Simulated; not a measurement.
## AlP (F-43m):C_P (−1), local modes and isotope shifts

Which modes are local to C_P in AlP (F-43m), and how do they shift with mass?

Calculated with an electronic-structure code; plane-wave PAW DFT, PBEsol; finite-displacement force constants among the atoms nearest to a defect, the others at rest.

### Step 1. The structure

The cell holds 64 atoms: 32 Al, 31 P and 1 C. Cell: a = 10.940 Å, b = 10.940 Å, c = 10.940 Å, α = 90.0°, β = 90.0°, γ = 90.0°. It derives from AlP (space group F-43m). Nearest the centre at fractional (0.375, 0.375, 0.375): C8 at 0.01 Å, Al12 at 2.00 Å, Al57 at 2.01 Å, Al19 at 2.01 Å, Al34 at 2.01 Å, P14 at 3.78 Å, P15 at 3.78 Å, P5 at 3.79 Å. The cell carries charge −1.

The cell's shortest repeat is 10.9 Å.

### Step 2. Vibrational modes, charge −1

Forces under small displacements give the force constants. A mode that lives on the defect needs only the atoms around it, at up to six displacements each.

The 5 atoms nearest to the defect's starting centre are displaced in turn, the others stay at rest.

The input, phon.qm1/input.yaml:

```yaml
crystal:
  lattice:
    - [10.94, 0.0, 0.0]
    - [0.0, 0.0, -10.94]
    - [0.0, 10.94, 0.0]
  atoms:
    - { symbol: Al, position: [0.00060349761, 0.00030082102, -0.00025616031] }
    - { symbol: Al, position: [0.00242402972, 0.25029647658, 0.24971186674] }
    - { symbol: Al, position: [0.25053420251, 0.00212909453, 0.24968203418] }
    - { symbol: Al, position: [0.25051307981, 0.25022756609, 0.00152364081] }
    - { symbol: P, position: [0.13047410782, 0.13018883173, 0.37620406623] }
    - { symbol: P, position: [0.13048469073, 0.37676183877, 0.12959358538] }
    - { symbol: P, position: [0.37705113375, 0.13014608258, 0.12956276903] }
    - { symbol: C, position: [0.3753980329, 0.37508206849, 0.37448074078] }
    - { symbol: Al, position: [0.00291120628, 0.00258675541, 0.49841245807] }
    - { symbol: Al, position: [0.00288338736, 0.25114771011, 0.74694643874] }
    - { symbol: Al, position: [0.25148892821, 0.00257659051, 0.74700712879] }
    - { symbol: Al, position: [0.26947520287, 0.26915732698, 0.48043787228] }
    - { symbol: P, position: [0.12583364265, 0.12554128869, 0.87435264737] }
    - { symbol: P, position: [0.1304806999, 0.37339133907, 0.61941624692] }
    - { symbol: P, position: [0.37370887479, 0.13017379307, 0.61944642712] }
    - { symbol: P, position: [0.37536030419, 0.37509153631, 0.87452899816] }
    - { symbol: Al, position: [0.00291091762, 0.49894634264, 0.0020021057] }
    - { symbol: Al, position: [0.00287533763, 0.74754739515, 0.25056570838] }
    - { symbol: Al, position: [0.26946122443, 0.48103041963, 0.26855093976] }
    - { symbol: Al, position: [0.25149332575, 0.74755921944, 0.00204209682] }
    - { symbol: P, position: [0.13045699122, 0.61998590437, 0.37279591397] }
    - { symbol: P, position: [0.12586145445, 0.87495700379, 0.12498878571] }
    - { symbol: P, position: [0.37374140056, 0.62002547234, 0.12962617195] }
    - { symbol: P, position: [0.37536707023, 0.87510292595, 0.37452892145] }
    - { symbol: Al, position: [0.00243065799, 0.49993013665, 0.49936177818] }
    - { symbol: Al, position: [0.00060966445, 0.74989748921, 0.74932631952] }
    - { symbol: Al, position: [0.25052813882, 0.49991119581, 0.74748379515] }
    - { symbol: Al, position: [0.2505439838, 0.74802359918, 0.49932187239] }
    - { symbol: P, position: [0.12585862037, 0.62461454774, 0.87464609967] }
    - { symbol: P, position: [0.12587566084, 0.87519079282, 0.62403183422] }
    - { symbol: P, position: [0.37704500409, 0.6199601249, 0.61939395162] }
    - { symbol: P, position: [0.37539904987, 0.87505919696, 0.87451265956] }
    - { symbol: Al, position: [0.4993082922, 0.00256917964, 0.00202293866] }
    - { symbol: Al, position: [0.48130320716, 0.26912716335, 0.26853094813] }
    - { symbol: Al, position: [0.74789054201, 0.00258511766, 0.2506000423] }
    - { symbol: Al, position: [0.74789148641, 0.25115281136, 0.00203952783] }
    - { symbol: P, position: [0.6202737322, 0.13014365751, 0.37279437425] }
    - { symbol: P, position: [0.62030593418, 0.37338228281, 0.12959354516] }
    - { symbol: P, position: [0.8752957566, 0.12557400295, 0.12502577784] }
    - { symbol: P, position: [0.87537084904, 0.37511259068, 0.37453756506] }
    - { symbol: Al, position: [0.50021841783, 0.00211854731, 0.49936123904] }
    - { symbol: Al, position: [0.5002097148, 0.25026935775, 0.74749987484] }
    - { symbol: Al, position: [0.75014476876, 0.00029576159, 0.74929485923] }
    - { symbol: Al, position: [0.74831907634, 0.25023643145, 0.49931015182] }
    - { symbol: P, position: [0.62490788084, 0.12556485994, 0.87464130696] }
    - { symbol: P, position: [0.62030690468, 0.37674588424, 0.61942510917] }
    - { symbol: P, position: [0.87547294415, 0.12553580205, 0.62399848703] }
    - { symbol: P, position: [0.87538599435, 0.37504733517, 0.8744874639] }
    - { symbol: Al, position: [0.50021230359, 0.49990449329, 0.00156400117] }
    - { symbol: Al, position: [0.50023780478, 0.74808531361, 0.24971890099] }
    - { symbol: Al, position: [0.74834392121, 0.4999167641, 0.24966993929] }
    - { symbol: Al, position: [0.75016010586, 0.74983039776, -0.00031020388] }
    - { symbol: P, position: [0.62030728551, 0.62000082163, 0.37620770916] }
    - { symbol: P, position: [0.62494219859, 0.87518417305, 0.12498311617] }
    - { symbol: P, position: [0.87550069994, 0.62456912543, 0.12493925347] }
    - { symbol: P, position: [0.87539396632, 0.87506440011, 0.37450892452] }
    - { symbol: Al, position: [0.48134255172, 0.48099488736, 0.48043292242] }
    - { symbol: Al, position: [0.49927496901, 0.74753007739, 0.74696864241] }
    - { symbol: Al, position: [0.74789333432, 0.49898680867, 0.74698487138] }
    - { symbol: Al, position: [0.74788352998, 0.74755908521, 0.49843321145] }
    - { symbol: P, position: [0.62488838603, 0.62456833911, 0.87436591242] }
    - { symbol: P, position: [0.62489837178, 0.87494236401, 0.62403610034] }
    - { symbol: P, position: [0.8752906342, 0.62462922454, 0.62406281117] }
    - { symbol: P, position: [0.87536914213, 0.87510220398, 0.87452459709] }
  host:
    repeats: [2, 2, 2]
    atoms:
      - { symbol: Al, position: [0.0, 0.0, 0.0] }
      - { symbol: Al, position: [0.0, 0.5, 0.5] }
      # ... 6 more atoms of the perfect host
total_charge: -1
basis:
  ecutwfc: 420
  xc_grid: 2
hamiltonian:
  xc: pbesol
kpoints:
  mp_grid: { grid: [1, 1, 1] }
scf:
  occupations: { method: fermi_dirac, width: 0.01 }
  max_iter: 80
output: {}
checkpoint:
  read: "../qm1.relax_smeared.run"
  write: "../phon.qm1.run"
  compress: false
  write_wavefunctions: false
  write_every: 100000
phonons:
  supercell: [1, 1, 1]
  displaced_sites: [7, 11, 18, 33, 56]
```

Launch:

```
$ dft run input.yaml --threads 4 --pin off --max-ram 7536MiB --backend cpu --events-out ev --progress --plain --runs-dir out
```

Numbers of over 12 decimals in the logs are rounded to 6 here.

Log:

```text
[... repeated set-up lines and file paths are left out, and long positions are rounded to six places ...]
Engine: dft, aarch64-unknown-linux-gnu
Pseudopotentials: kind: paw
Pseudopotential: Al, paw, valence charge 3, recommended cutoff 420 eV (normal), Al.paw
Pseudopotential: P, paw, valence charge 5, recommended cutoff 420 eV (normal), P.paw
Pseudopotential: C, paw, valence charge 4, recommended cutoff 420 eV (normal), C.paw
Functional definition: PBEsol
  exchange = pbesol_x
  correlation = pbesol_c
Crystal: 64 atoms, lattice volume = 1309.339 Å³
Basis set: ecut = 420 eV, 25677 PW (Γ), exchange–correlation on 150×150×150 points (8 copies of the dense FFT grid, shifted against one another)
Bands: 192, of which v1, the nominal top of the filled ones, is band 128 counted from 1 (127 counted from 0)
Symmetry: 1 space group operations
k-points: 1
Non-local potential: Al, projectors of the file, l = 0: 2, l = 1: 2, l = 2: 1
Non-local potential: P, projectors of the file, l = 0: 2, l = 1: 2, l = 2: 2
Non-local potential: C, projectors of the file, l = 0: 2, l = 1: 2, l = 2: 1
PAW form: soft (Blöchl's): semilocal exchange-correlation on the pseudo side does not see the compensation charge
PAW frozen core: Al, regenerated for the run's functional, and the local potential with it (the file was generated under x = pbe(κ = 0.804, μ = 0.219515), c = pbe(β = 0.066725))
PAW frozen core: P, regenerated for the run's functional, and the local potential with it (the file was generated under x = pbe(κ = 0.804, μ = 0.219515), c = pbe(β = 0.066725))
PAW frozen core: C, regenerated for the run's functional, and the local potential with it (the file was generated under x = pbe(κ = 0.804, μ = 0.219515), c = pbe(β = 0.066725))
PAW one-centre angular grid: Al, 110 points (default); XC on 64 Gauss nodes
PAW one-centre angular grid: P, 110 points (default); XC on 64 Gauss nodes
PAW one-centre angular grid: C, 110 points (default); XC on 64 Gauss nodes
Initial density: read from a saved state, or passed on in memory by an earlier SCF of this step, an earlier step, the calling program or the single point that the run made first
Stability of the state it starts from, as read at its close in the unpolarized treatment: not read negative (Ritz values of 1 − χ₀K, real part plus size of imaginary part, from 1.1 to 1.4, by its mixing steps under no symmetry)
Initial wavefunctions: those read from a saved state, or passed on in memory by an earlier step or the calling program
Functional: x = pbesol(κ = 0.804, μ = 0.123457), c = pbesol(β = 0.046)
iter 1 solved again at ethr=7.67e-12 eV; its pass at ethr=3.10e-3 eV (dr2=1.96e-8 eV) is discarded
SCF iter   1: F=—  HF=-39999.206675 eV  |F-HF|=—  |Δ(HF+E_count)|=         —  Δρ=1.08e-6  dr2=1.96e-8  ethr=7.67e-12  ⟨swp⟩=2.0  Hψ=535  notcnv=0
preconditioner: auto → Resta (q_TF=auto, 2.079 Å⁻¹)  ε∞=4.8  [insulator: Δε(μ)=1.354 eV  Ē_g=8.395 eV  σ=0.010 eV  W_gap=1.00  n_scr=202 (ndim 8)  ℏωp=16.4 eV  f_vac=0.000  D(μ)=0.00/eV (n_scr^D=0)  ε∞_Penn≈4.8]
SCF iter   2: F=—  HF=-39999.206675 eV  |F-HF|=—  |Δ(HF+E_count)|=   4.85e-9  Δρ=6.68e-7  dr2=7.87e-9  ethr=7.67e-12  ⟨swp⟩=1.0  Hψ=192  notcnv=0
SCF iter   3: F=—  HF=-39999.206675 eV  |F-HF|=—  |Δ(HF+E_count)|=   4.41e-9  Δρ=2.07e-7  dr2=8.90e-10  ethr=3.07e-12  ⟨swp⟩=2.0  Hψ=278  notcnv=0
SCF iter   4: F=-39999.206675 eV  HF=-39999.206675 eV  |F-HF|=0.00e0  |Δ(HF+E_count)|=  7.28e-12  Δρ=5.38e-8  dr2=4.73e-11  ethr=1.00e-12  ⟨swp⟩=4.0  Hψ=798  notcnv=0
SCF 1 converged in 4 iterations: F = -39999.206675 eV  dr2 = 4.73e-11
[...]
SCF 2 converged in 8 iterations: F = -39999.206643 eV  dr2 = 3.36e-12
[...]
SCF 3 converged in 8 iterations: F = -39999.206643 eV  dr2 = 4.05e-12
[...]
SCF 4 converged in 8 iterations: F = -39999.206644 eV  dr2 = 2.60e-12
[...]
SCF 5 converged in 8 iterations: F = -39999.206641 eV  dr2 = 3.65e-12
[...]
SCF 6 converged in 8 iterations: F = -39999.206642 eV  dr2 = 2.40e-12
[...]
SCF 7 converged in 8 iterations: F = -39999.206643 eV  dr2 = 4.49e-12
[...]
SCF 8 converged in 8 iterations: F = -39999.206640 eV  dr2 = 2.50e-12
[...]
SCF 9 converged in 8 iterations: F = -39999.206645 eV  dr2 = 3.32e-12
[...]
SCF 10 converged in 8 iterations: F = -39999.206645 eV  dr2 = 2.33e-12
[...]
SCF 11 converged in 8 iterations: F = -39999.206640 eV  dr2 = 2.80e-12
[...]
SCF 12 converged in 8 iterations: F = -39999.206646 eV  dr2 = 2.25e-12
[...]
SCF 13 converged in 8 iterations: F = -39999.206639 eV  dr2 = 3.98e-12
[...]
SCF 14 converged in 8 iterations: F = -39999.206629 eV  dr2 = 7.23e-13
[...]
SCF 27 converged in 8 iterations: F = -39999.206643 eV  dr2 = 3.11e-12
[...]
SCF 28 converged in 8 iterations: F = -39999.206644 eV  dr2 = 2.36e-12
[...]
SCF 29 converged in 8 iterations: F = -39999.206641 eV  dr2 = 2.86e-12
[...]
SCF 30 converged in 8 iterations: F = -39999.206640 eV  dr2 = 2.36e-12
[...]
SCF 31 converged in 8 iterations: F = -39999.206645 eV  dr2 = 3.35e-12
SCF converged after 4 iterations
Free energy (F): -39999.206675 eV
Harris-Foulkes:  -39999.206675 eV  (|F-HF|=0.00e0)
Internal energy: -39999.206675 eV  (E = F + TS)
E sigma→0 (E₀):  -39999.206675 eV
Fermi energy:    5.615975 eV
--- Per-component energies (eV) ---
  E_band       = 127.045302
  E_kinetic    = 3021.354147
  E_local      = -2727.651070  (includes V_loc(G=0)·N_el)
  E_nonlocal   = 1423.610120
  E_hartree    = 828.805365
  E_xc         = -3208.047732
  E_vxc        = -2884.563255  (∫ρ·V_xc dr)
  E_paw        = -31829.909671  (= ΣΔE_a)
  E_vpaw       = -363.315430  (= ΣTr[D̂ρ^β])
  E_aug_tail   = 0.000019  (compensation charges beyond the density's cutoff)
  E_ewald      = -7509.430381
  E_core_change = 2.062528  (= ΣΔE_core)
  E_smearing   = -0.000000  (= −TS)
  E_closure    = -0.000000  (closes the sum)
  E_deformation_potential = -11.950733  (in the stress; not in F)
  Σ components = -39999.206675   (vs F -39999.206675, Δ=0.00e0)
--- Forces (eV/Å), atoms counted from 1 ---
  atom   1  Al    -0.00000755    -0.00010007    -0.00075739
  atom   2  Al    -0.00028719     0.00009632     0.00087823
  [... 2 atoms left out ...]
  atom   5  P     -0.00077521     0.00088608     0.00092349
  [... 2 atoms left out ...]
  atom   8  C     -0.00014283     0.00029733     0.00049155
  [... 3 atoms left out ...]
  atom  12  Al    -0.00094133     0.00094779     0.00136787
  [... 1 atom left out ...]
  atom  14  P     -0.00140730     0.00069720     0.00089111
  atom  15  P     -0.00061166     0.00039573     0.00030385
  [... 3 atoms left out ...]
  atom  19  Al    -0.00000435     0.00065192    -0.00017935
  [... 1 atom left out ...]
  atom  21  P     -0.00070941    -0.00040980    -0.00081860
  [... 9 atoms left out ...]
  atom  31  P      0.00139820     0.00168967    -0.00094107
  [... 2 atoms left out ...]
  atom  34  Al     0.00086257     0.00055249     0.00042170
  [... 22 atoms left out ...]
  atom  57  Al    -0.00023586     0.00056578    -0.00088049
  [... 7 atoms left out ...]
  max |Σ_I F_I| component: 2.22e-6 eV/Å
--- Band table (eV) ---
  k-point 0: bands = ["-6.5538", "-5.7056", "-5.6663", "-5.6662", [... 184 left out ...] "10.8528", "10.8529", "10.8610", "10.8612"]
--- Phonons: 30 displaced members + reference (amplitude 0.0025 Å, Σ member SCF iterations 234) ---
  symmetry images taken by strict's conditions (phonons.symmetry_images: auto; settled by no image being taken that strict refuses)
  force constants formed among 5 of 64 sites (C 7, Al 11, Al 18, Al 33, Al 56); the other 59 at rest. The modes move the named sites alone.
  the frequencies, the zero-point energy and the sums are of the block with the acoustic sum rule laid on its rows. Row sums over every site: 1.3e-4 eV/Å² at the most
  transpose residual: 6.7e-5 eV/Å²
  largest component of a force at the reference: 1.4e-3 eV/Å on a named site, 1.8e-3 eV/Å on a site at rest
  frequencies among the named sites at Γ of the cell (cm⁻¹): 231.07 231.08 231.10 281.56 281.57 281.59 317.77 317.79 320.30 320.32 320.34 415.38 627.41 627.45 627.49
  unstable modes among the named sites: 0
  frequencies as built, with no sum rule (cm⁻¹): 231.07 231.08 231.10 281.56 281.57 281.59 317.77 317.79 320.30 320.32 320.34 415.38 627.41 627.45 627.49
  zero-point energy: 0.336755 eV/cell   skipped modes (ω ≤ 0): 0
  not written: the harmonic force-constant file, the file of eigenvectors (these modes' are written with the force constants), the density of states and the dispersion, which are of every site
```

It took 2.3 min on 4 threads of Arm Neoverse V2, shared host; peak memory 1.2 GiB.

Frequencies (cm⁻¹): 231, 231, 231, 282, 282, 282, 318, 318, 320, 320, 320, 415, 627, 627, 627.

The highest modes, neighbours within 0.3 cm⁻¹ together, with the atoms that hold the largest share of the mass-weighted motion:

| mode (cm⁻¹) | modes | mostly on | share |
| --- | --- | --- | --- |
| 627 | 3 | C8 | 0.82 |
| 415 | 1 | 4 Al atoms | 1.00 |
| 320 | 3 | 4 Al atoms | 0.99 |
| 318 | 2 | 4 Al atoms | 1.00 |
| 282 | 3 | 4 Al atoms | 1.00 |

Displacements in the mode at 627 cm⁻¹ (one member of the set), the longest set to 1:

| atom | x | y | z |
| --- | --- | --- | --- |
| C8 | 0.12 | -0.98 | 0.16 |
| Al34 | -0.09 | 0.14 | -0.10 |
| Al57 | 0.07 | 0.12 | -0.08 |
| Al12 | -0.07 | 0.11 | 0.06 |
| Al19 | 0.04 | 0.10 | 0.04 |

The same force constants with one atom's mass changed (harmonic; one of equivalent atoms and modes; a selection: the three modes with most weight on each atom were tried, and rows pass where the shift fits the atom's share).

| atom | mass (u) | new mass (u) | mode (cm⁻¹) | with the new mass (cm⁻¹) | old over new |
| --- | --- | --- | --- | --- | --- |
| C8 | 12.011 | 13.003 | 628 | 608 | 1.033 |
| C8 | 12.011 | 14.003 | 628 | 590 | 1.064 |

### Step 3. Summary of results

| Item | Value |
| --- | --- |
| atoms displaced | 5 |
| highest modes | 627 (3 modes), 415, 320 (3 modes), 318 (2 modes) cm⁻¹ |
| highest mode lies on | C8, share 0.82 |

What this shows: The highest mode among the displaced atoms lies at 627 cm⁻¹, with a share of 0.82 on C8. More than 3 % above the host's highest zone-centre mode (489 cm⁻¹, from a linear-response run of the host's unit cell, which may be at another functional or a lower cutoff, so it is good to some per cent) lie 627 cm⁻¹ (3 modes, C8). A mode above the host's spectrum can't spread into the crystal, and holding atoms can only lower the highest mode, so that one is local unless the host has higher modes off the zone centre. In the relaxed cell the nearest neighbours of C8 are Al12 at 2.01 Å, Al57 at 2.01 Å and Al34 at 2.01 Å. Limits: harmonic modes at zero temperature, the far atoms held, one cell of 64 atoms sampled at the zone centre, and PBEsol's own bond lengths, which move frequencies by a few per cent.

[Logs are printed without paths, hosts, clocks, repeated set-up lines and the standing remarks that a program may print on its own settings, such as how far it seeks lower states.]

[Hosts, paths, dates, database ids (printed as entryN), source tags and the programs' standing remarks are cut or masked in the printed files.]

[For some hosts the program warned that the k-mesh of the response run may be too coarse for force constants and the static dielectric constant; such warnings are not shown here.]
